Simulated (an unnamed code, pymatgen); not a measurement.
# What cell gives these lines?

The list is the powder pattern of one crystalline phase, taken with Cu Kα1 X-rays, λ = 1.54056 Å. It contains Pb, Sr and Cu.

The pattern is calculated, not measured: kinematic powder X-ray diffraction, neutral independent atoms without anomalous dispersion, Lorentz-polarisation factor of an unpolarised beam without monochromator (pymatgen; isotropic B of 1.01 Å² (Pb), 1.04 Å² (Sr) and 1.37 Å² (Cu)). Listed are lines of intensity 0.1 or more between 0° and 85°, the first 28.

```csv
2θ (°),d (Å),I
15.686,5.6447,6.7
20.923,4.2422,48.6
27.533,3.2369,48.0
30.731,2.9070,100.0
31.676,2.8224,3.8
31.843,2.8080,16.6
39.332,2.2889,56.4
42.458,2.1273,44.8
42.587,2.1211,1.9
44.716,2.0250,15.6
44.964,2.0144,13.1
48.332,1.8816,0.3
50.723,1.7983,45.8
51.353,1.7777,4.2
56.526,1.6267,11.0
56.840,1.6185,17.3
59.354,1.5558,0.6
60.847,1.5211,6.1
61.047,1.5166,11.3
61.247,1.5122,2.5
64.004,1.4535,0.6
64.296,1.4476,8.2
66.012,1.4141,9.6
66.164,1.4112,4.5
66.546,1.4040,2.0
66.642,1.4022,2.7
73.090,1.2936,4.4
73.456,1.2881,14.4
```

**Task.** Index the lines, give the cell and say what the absences tell of the space group.

A cell with tetragonal axes accounts for every line: 1/d² = (h² + k²)/a² + l²/c². Least squares over the listed lines gives 1/a² = 0.047720 and 1/c² = 0.007846 Å⁻².

| 2θ (°) | 1/d² obs | hkl | 1/d² calc |
| --- | --- | --- | --- |
| 15.686 | 0.03138 | 002 | 0.03138 |
| 20.923 | 0.05557 | 101 | 0.05557 |
| 27.533 | 0.09544 | 110 | 0.09544 |
| 30.731 | 0.11834 | 103 | 0.11834 |
| 31.676 | 0.12554 | 004 | 0.12554 |
| 31.843 | 0.12683 | 112 | 0.12682 |
| 39.332 | 0.19088 | 200 | 0.19088 |
| 42.458 | 0.22098 | 114 | 0.22098 |
| 42.587 | 0.22226 | 202 | 0.22227 |
| 44.716 | 0.24387 | 105 | 0.24387 |
| 44.964 | 0.24645 | 211 | 0.24645 |
| 48.332 | 0.28246 | 006 | 0.28246 |
| 50.723 | 0.30921 | 213 | 0.30922 |
| 51.353 | 0.31642 | 204 | 0.31642 |
| 56.526 | 0.37790 | 116 | 0.37790 |
| 56.840 | 0.38176 | 220 | 0.38176 |
| 59.354 | 0.41315 | 222 | 0.41315 |
| 60.847 | 0.43218 | 107 | 0.43218 |

(The table shows the first 18 lines; the rest index alike.) Cell: a = 4.5777 Å, c = 11.2895 Å; volume 236.6 Å³.

All indices obey h+k+l=2n, so the lattice is body-centred (I). The space group sets no further condition on zones or rows. Absences alone leave I4, I-4, I4/m, I422, I4mm, I-4m2, I-42m and I4/mmm; intensities must choose among them.

The lines alone don't give the cell's content. In the model, 2 formula units of SrCu2Pb2 fill the cell, 23.7 Å³ a site, density 8.83 g/cm³.

The pattern was computed from this structure, SrCu2Pb2, I4/mmm (no. 139):

```
site  atom    x    y       z
  4e    Pb  1/2  1/2  0.1340
  2a    Sr    0    0       0
  4d    Cu  1/2    0     1/4
```

The structure is made up (other elements in a known structure type) and was relaxed with DFT (PBEsol) in that symmetry; it need not be stable.

Run times and hardware (SrCu2Pb2), all on 4 threads of Arm Neoverse V2, shared host:

| program | run | level | atoms | k-mesh | cutoff | wall time |
| --- | --- | --- | --- | --- | --- | --- |
| pymatgen | X-ray powder pattern | – | – | – | – | 1.1 s |
| unnamed code | cell relaxation | PBEsol, spin-polarised | 5 | 8×8×8 | 420 eV | 51 s |

[Logs are printed without paths, hosts, clocks, repeated set-up lines and the standing remarks that a program may print on its own settings, such as how far it seeks lower states.]

[A formula made up here can match a known compound.]
